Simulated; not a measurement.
# BP/GaN: band offsets and transmission through a thin layer, part 2 of 6

Aim: the band alignment of BP/GaN and what a thin layer of the second crystal passes. The lead is BP zinc blende(111) and the layer set into it GaN zinc blende(111), on a common net of side 3.217 Å (+0.0 % and +0.0 % against typed lattice constants near PBE's). Layer spacings come from each crystal relaxed along the normal on that net, and the joins take bond lengths estimated from both crystals. The first steps treat the bulk crystals alone. r2SCAN has lattice constants of its own, so the true strain differs.

r2SCAN DFT, plane waves, PAW files (the session's first sound run).

So far. Step 3 (The bulk crystal and its band edges, crystal BP zinc …): The searched edges give 1.40 eV, under the 1.45 eV of the mesh, which misses an edge.

## Step 4: Relaxing along the normal, crystal GaN zinc blende(111)

System of this step: GaN. It takes space group F-43m (No. 216, cubic). The conventional cell has a = 4.550 Å, b = 4.550 Å, c = 4.550 Å, α = 90.00°, β = 90.00°, γ = 90.00°. Ga has 4 N at 1.97 Å nearest. Nearest to N lie 4 Ga at 1.97 Å. Farther neighbours and most contacts between anions are not listed.

The crystal is held to the common net and relaxed along the normal.

Contents of input.yaml:

```yaml
crystal:
  lattice:
    - [3.217, 0.0, 0.0]
    - [-1.6085, 2.786003724, 0.0]
    - [0.0, 0.0, 7.8814070448]
  atoms:
    - { symbol: Ga, position: [0.0, 0.0, 0.0] }
    - { symbol: "N", position: [0.0, 0.0, 0.25] }
    - { symbol: Ga, position: [0.3333333333, 0.6666666667, 0.3333333333] }
    - { symbol: "N", position: [0.3333333333, 0.6666666667, 0.5833333333] }
    - { symbol: Ga, position: [0.6666666667, 0.3333333333, 0.6666666667] }
    - { symbol: "N", position: [0.6666666667, 0.3333333333, 0.9166666667] }
kpoints:
  mp_grid: { grid: [8, 8, 4] }
scf:
  occupations: { method: fixed }
  max_iter: 120
hamiltonian:
  xc: r2scan
output: {}
relax:
  f_tol: 0.01
  max_steps: 40
  cell: { fix: [a, b, angles] }
```

Launch:

```console
dft run input.yaml --threads 4 --pin off --max-ram 10240MiB --backend cpu --events-out ev --progress --plain --runs-dir out
```

Numbers of over 12 decimals in the logs are rounded to 6 here.

Output:

```text
[...]
Crystal: 6 atoms, lattice volume = 70.638 Å³
Basis set: ecut = 500 eV, 1811 PW (Γ), exchange–correlation on 96×96×240 points (64 copies of the dense FFT grid, shifted against one another)
Bands: 33, of which v1, the nominal top of the filled ones, is band 27 counted from 1 (26 counted from 0)
Symmetry: 18 space group operations
[...]
k-points: 35 of 256 (time reversal used)
[...]
SCF iter   1: F=—  HF=-12528.984912 eV  |F-HF|=—  |Δ(HF+E_count)|=         —  Δρ=1.21e-2  dr2=3.92e-2  dr2_τ=2.55e-1  ethr=1.77e-3  ⟨swp⟩=4.9  Hψ=3854  notcnv=0  defer=131
[...]
SCF iter   8: F=-12529.070506 eV  HF=-12529.070506 eV  |F-HF|=4.30e-8  |Δ(HF+E_count)|=   5.10e-8  Δρ=1.03e-5  dr2=7.45e-8  dr2_τ=1.17e-9  ethr=1.85e-10  ⟨swp⟩=4.0  Hψ=3463  notcnv=0
SCF 1 converged in 8 iterations: F = -12529.070506 eV  dr2 = 7.45e-8
[...]
relax step   1: F+E_penalty+E_count = -12529.07050551 eV  Δ(F+E_penalty+E_count) = +0.000e0 eV  max|allowed force component| = 1.200e-3 eV/Å  Δτ_max = 0.0000 Å  P = -6.283 GPa  Ω = 70.638 Å³  fix = [a, b, alpha, beta, gamma]  reactions: a -6.260, b -6.260 GPa  (8 SCF iters, dr2 threshold 1.00e-7 eV, accepted)
Crystal: 6 atoms, lattice volume = 69.654 Å³
Basis set: ecut = 500 eV, 1775 PW (Γ), exchange–correlation on 96×96×240 points (64 copies of the dense FFT grid, shifted against one another)
[...]
SCF iter   7: F=-12529.093348 eV  HF=-12529.093348 eV  |F-HF|=6.21e-9  |Δ(HF+E_count)|=   1.31e-7  Δρ=6.72e-6  dr2=3.09e-8  dr2_τ=8.38e-10  ethr=1.11e-9  ⟨swp⟩=4.0  Hψ=4060  notcnv=0
SCF 2 converged in 7 iterations: F = -12529.093348 eV  dr2 = 3.09e-8
relax step   2: F+E_penalty+E_count = -12529.09334831 eV  Δ(F+E_penalty+E_count) = -2.284e-2 eV  max|allowed force component| = 4.295e-2 eV/Å  Δτ_max = 0.0068 Å  P = -3.842 GPa  Ω = 69.654 Å³  energy of the carried Pulay correction = +5.818e-4 eV  fix = [a, b, alpha, beta, gamma]  reactions: a -5.171, b -5.171 GPa  (7 SCF iters, dr2 threshold 6.00e-7 eV, accepted)
Crystal: 6 atoms, lattice volume = 69.484 Å³
Basis set: ecut = 500 eV, 1763 PW (Γ), exchange–correlation on 96×96×240 points (64 copies of the dense FFT grid, shifted against one another)
[...]
SCF iter   5: F=-12529.094088 eV  HF=-12529.094088 eV  |F-HF|=1.17e-7  |Δ(HF+E_count)|=   1.58e-7  Δρ=1.68e-5  dr2=2.64e-7  dr2_τ=3.37e-9  ethr=1.11e-9  ⟨swp⟩=4.0  Hψ=4026  notcnv=0
SCF 3 converged in 5 iterations: F = -12529.094088 eV  dr2 = 2.64e-7
relax step   3: F+E_penalty+E_count = -12529.09408769 eV  Δ(F+E_penalty+E_count) = -7.394e-4 eV  max|allowed force component| = 2.776e-2 eV/Å  Δτ_max = 0.0003 Å  P = -3.396 GPa  Ω = 69.484 Å³  energy of the carried Pulay correction = +6.830e-4 eV  fix = [a, b, alpha, beta, gamma]  reactions: a -5.019, b -5.019 GPa  (5 SCF iters, dr2 threshold 6.00e-7 eV, accepted)
[...]
relax step   4: F+E_penalty+E_count = -12529.09418059 eV  Δ(F+E_penalty+E_count) = -9.291e-5 eV  max|allowed force component| = 6.004e-5 eV/Å  Δτ_max = 0.0011 Å  P = -3.387 GPa  Ω = 69.484 Å³  energy of the carried Pulay correction = +6.828e-4 eV  fix = [a, b, alpha, beta, gamma]  reactions: a -5.080, b -5.080 GPa  (4 SCF iters, dr2 threshold 5.78e-8 eV, accepted)
[...]
SCF iter   6: F=-12529.093548 eV  HF=-12529.093548 eV  |F-HF|=1.46e-11  |Δ(HF+E_count)|=  9.64e-11  Δρ=2.79e-7  dr2=3.89e-11  dr2_τ=5.40e-12  ethr=1.00e-12  ⟨swp⟩=4.0  Hψ=4110  notcnv=0
SCF 5 converged in 6 iterations: F = -12529.093548 eV  dr2 = 3.89e-11
relax step   5: F+E_penalty+E_count = -12529.09354845 eV  Δ(F+E_penalty+E_count) = +6.321e-4 eV  max|allowed force component| = 4.631e-5 eV/Å  Δτ_max = 0.0000 Å  P = -3.391 GPa  Ω = 69.484 Å³  fix = [a, b, alpha, beta, gamma]  reactions: a -5.083, b -5.083 GPa  stress off target by 8.53e-3 GPa on what of the cell is left free  SCF on the basis re-selected at this cell (its energy is not comparable with the rows above)  (6 SCF iters)
[...]
SCF converged after 6 iterations
Free energy (F): -12529.093548 eV
[...]
Internal energy: -12529.093548 eV  (E = F + TS)
E sigma→0 (E₀):  -12529.093548 eV
Fermi energy:    9.261744 eV
[...]
--- Forces (eV/Å), atoms counted from 1 ---
  atom   1  Ga     0.00000000     0.00000000    -0.00004087
  atom   2  N      0.00000000    -0.00000000     0.00005175
  atom   3  Ga    -0.00000000     0.00000000    -0.00004087
  atom   4  N     -0.00000000    -0.00000000     0.00005175
  atom   5  Ga     0.00000000     0.00000000    -0.00004087
  atom   6  N      0.00000000    -0.00000000     0.00005175
  max |Σ_I F_I| component: 3.26e-5 eV/Å
--- Stress (GPa, compression-positive) ---
       -5.082798      -0.000000      -0.000000
        0.000000      -5.082798      -0.000000
       -0.000000      -0.000000      -0.008528
  P = ⅓ Tr σ = -3.3914 GPa (-33.914 kbar)
--- Relaxed structure (4 steps of the walk, 4 accepted, 1 SCFs on fresh bases) ---
[...]
cell:  # Å, volume = 69.4843 Å³
    - [3.217000, 0, 0]
    - [-1.608500, 2.786004, 0]
    - [0, 0, 7.752720]
  atoms:
    - { symbol: Ga, position: [-2.388126348444912e-19, 0, -0.00076037] }
    - { symbol: N, position: [2.388126348444912e-19, 0, 0.250760] }
    - { symbol: Ga, position: [0.333333, 0.666667, 0.332573] }
    - { symbol: N, position: [0.333333, 0.666667, 0.584094] }
    - { symbol: Ga, position: [0.666667, 0.333333, 0.665906] }
    - { symbol: N, position: [0.666667, 0.333333, 0.917427] }
```

Wall time 18 s (4 threads of Arm Neoverse V2, shared host); peak memory 0.5 GiB.

Relaxation path:

```
step  energy less that of the first step (eV)  largest force component (eV/Å)  pressure (GPa)  volume (Å³)
   1                                   0.0000                          0.0012           -6.28        70.64
   2                                  -0.0228                          0.0429           -3.84        69.65
   3                                  -0.0236                          0.0278           -3.40        69.48
   4                                  -0.0237                          0.0001           -3.39        69.48
  5*                                  -0.0230                          0.0000           -3.39        69.48
```

Relaxation steps marked * repeat the geometry before them on a plane-wave basis chosen anew for their cell, so energy and pressure can jump there.

The run keeps the 18 symmetry operations that it works with, so distortions that break them were not tested.

```
     cell as run  before  after  change
           a (Å)   3.217  3.217  +0.0 %
           b (Å)   3.217  3.217  +0.0 %
           c (Å)   7.881  7.753  -1.6 %
volume (Å³/atom)   11.77  11.58  -1.6 %
```

The relaxed structure:

```xyz
6
Lattice="3.2170 0.0000 0.0000 -1.6085 2.7860 0.0000 0.0000 0.0000 7.7527" Properties=species:S:1:pos:R:3 pbc="T T T"
Ga    0.0000    0.0000   -0.0059
N     0.0000    0.0000    1.9441
Ga    0.0000    1.8573    2.5783
N     0.0000    1.8573    4.5283
Ga    1.6085    0.9287    5.1626
N     1.6085    0.9287    7.1126
```

This step gave:

```
free energy  : -12529.0935 eV
Fermi energy : 9.262 eV
pressure     : -3.391 GPa
```

The relaxation ends with a largest force component of 4.6e-5 eV/Å.

## Step 5: Band edges, crystal GaN zinc blende(111)

The band edges of the next crystal.

Contents of input.yaml:

```yaml
crystal:
  lattice:
    - [3.217, 0.0, 0.0]
    - [-1.6085, 2.786003724, 0.0]
    - [0.0, 0.0, 7.7527196568]
  atoms:
    - { symbol: Ga, position: [0.0, 0.0, -0.0007603701] }
    - { symbol: "N", position: [0.0, 0.0, 0.2507603701] }
    - { symbol: Ga, position: [0.3333333333, 0.6666666667, 0.3325729633] }
    - { symbol: "N", position: [0.3333333333, 0.6666666667, 0.5840937034] }
    - { symbol: Ga, position: [0.6666666667, 0.3333333333, 0.6659062966] }
    - { symbol: "N", position: [0.6666666667, 0.3333333333, 0.9174270367] }
kpoints:
  mp_grid: { grid: [12, 12, 4] }
  band_path: { path: [VBM, CBM], npoints: 24 }
scf:
  occupations: { method: fixed }
  max_iter: 120
hamiltonian:
  xc: r2scan
output:
  eigenvalues: true
checkpoint:
  write: GaN.run
  compress: false
  write_wavefunctions: false
```

Output:

```text
[...]
Crystal: 6 atoms, lattice volume = 69.484 Å³
Basis set: ecut = 500 eV, 1763 PW (Γ), exchange–correlation on 96×96×240 points (64 copies of the dense FFT grid, shifted against one another)
Bands: 33, of which v1, the nominal top of the filled ones, is band 27 counted from 1 (26 counted from 0)
Symmetry: 18 space group operations
[...]
k-points: 69 of 576 (time reversal used)
[...]
SCF iter   1: F=—  HF=-12529.004249 eV  |F-HF|=—  |Δ(HF+E_count)|=         —  Δρ=1.22e-2  dr2=3.96e-2  dr2_τ=2.69e-1  ethr=1.77e-3  ⟨swp⟩=4.8  Hψ=7586  notcnv=0  defer=257
[...]
SCF iter   8: F=-12529.094142 eV  HF=-12529.094142 eV  |F-HF|=4.21e-8  |Δ(HF+E_count)|=   5.30e-8  Δρ=1.03e-5  dr2=7.26e-8  dr2_τ=1.14e-9  ethr=1.85e-10  ⟨swp⟩=7.1  Hψ=6409  notcnv=0
SCF 1 converged in 8 iterations: F = -12529.094142 eV  dr2 = 7.26e-8
[...]
SCF converged after 8 iterations
Free energy (F): -12529.094142 eV
[...]
Internal energy: -12529.094142 eV  (E = F + TS)
E sigma→0 (E₀):  -12529.094142 eV
Fermi energy:    9.261618 eV
[...]
--- Band table (eV; the first three rows and the last of 69) ---
  k-point 0: bands = [... 23 lower, 8.3686, 9.1620, 9.1620, 9.2616, 11.2355, 13.9853, 13.9853, 18.5558, ... 2 higher]
  k-point 1: bands = [... 23 lower, 8.6122, 8.6122, 9.0824, 9.0824, 11.8856, 13.5921, 14.1151, 18.6007, ... 2 higher]
  k-point 2: bands = [... 23 lower, 8.8751, 8.8751, 8.8751, 8.8751, 12.8514, 12.8514, 14.1370, 18.6381, ... 2 higher]
  k-point 68: bands = [... 23 lower, 5.4736, 6.8401, 6.8401, 6.8401, 16.2625, 16.2625, 16.2625, 17.3476, ... 2 higher]
```

The job ended after 17 s (4 threads; peak memory 0.53 GiB; 64 s of CPU time).

This step gave:

```
free energy         : -12529.0941 eV
gap on the k-mesh   : 1.974 eV
gap on path         : 1.974 eV, by band count; negative where bands overlap
edge places on path : 0, 0 1/A along the path
```

Levels at VBM (eV): -5.40, -5.40, -0.89, -0.89, -0.89, -0.89, -0.10, -0.10, 0.00, 1.97, 4.72, 4.72.

The searched edges give 1.97 eV, as on the mesh.

[end of part 2 of 6]

[Logs are printed without paths, hosts, clocks, repeated set-up lines and the standing remarks that a program may print on its own settings, such as how far it seeks lower states.]

[Hosts, paths, dates, database ids (printed as entryN), source tags and the programs' standing remarks are cut or masked in the printed files.]
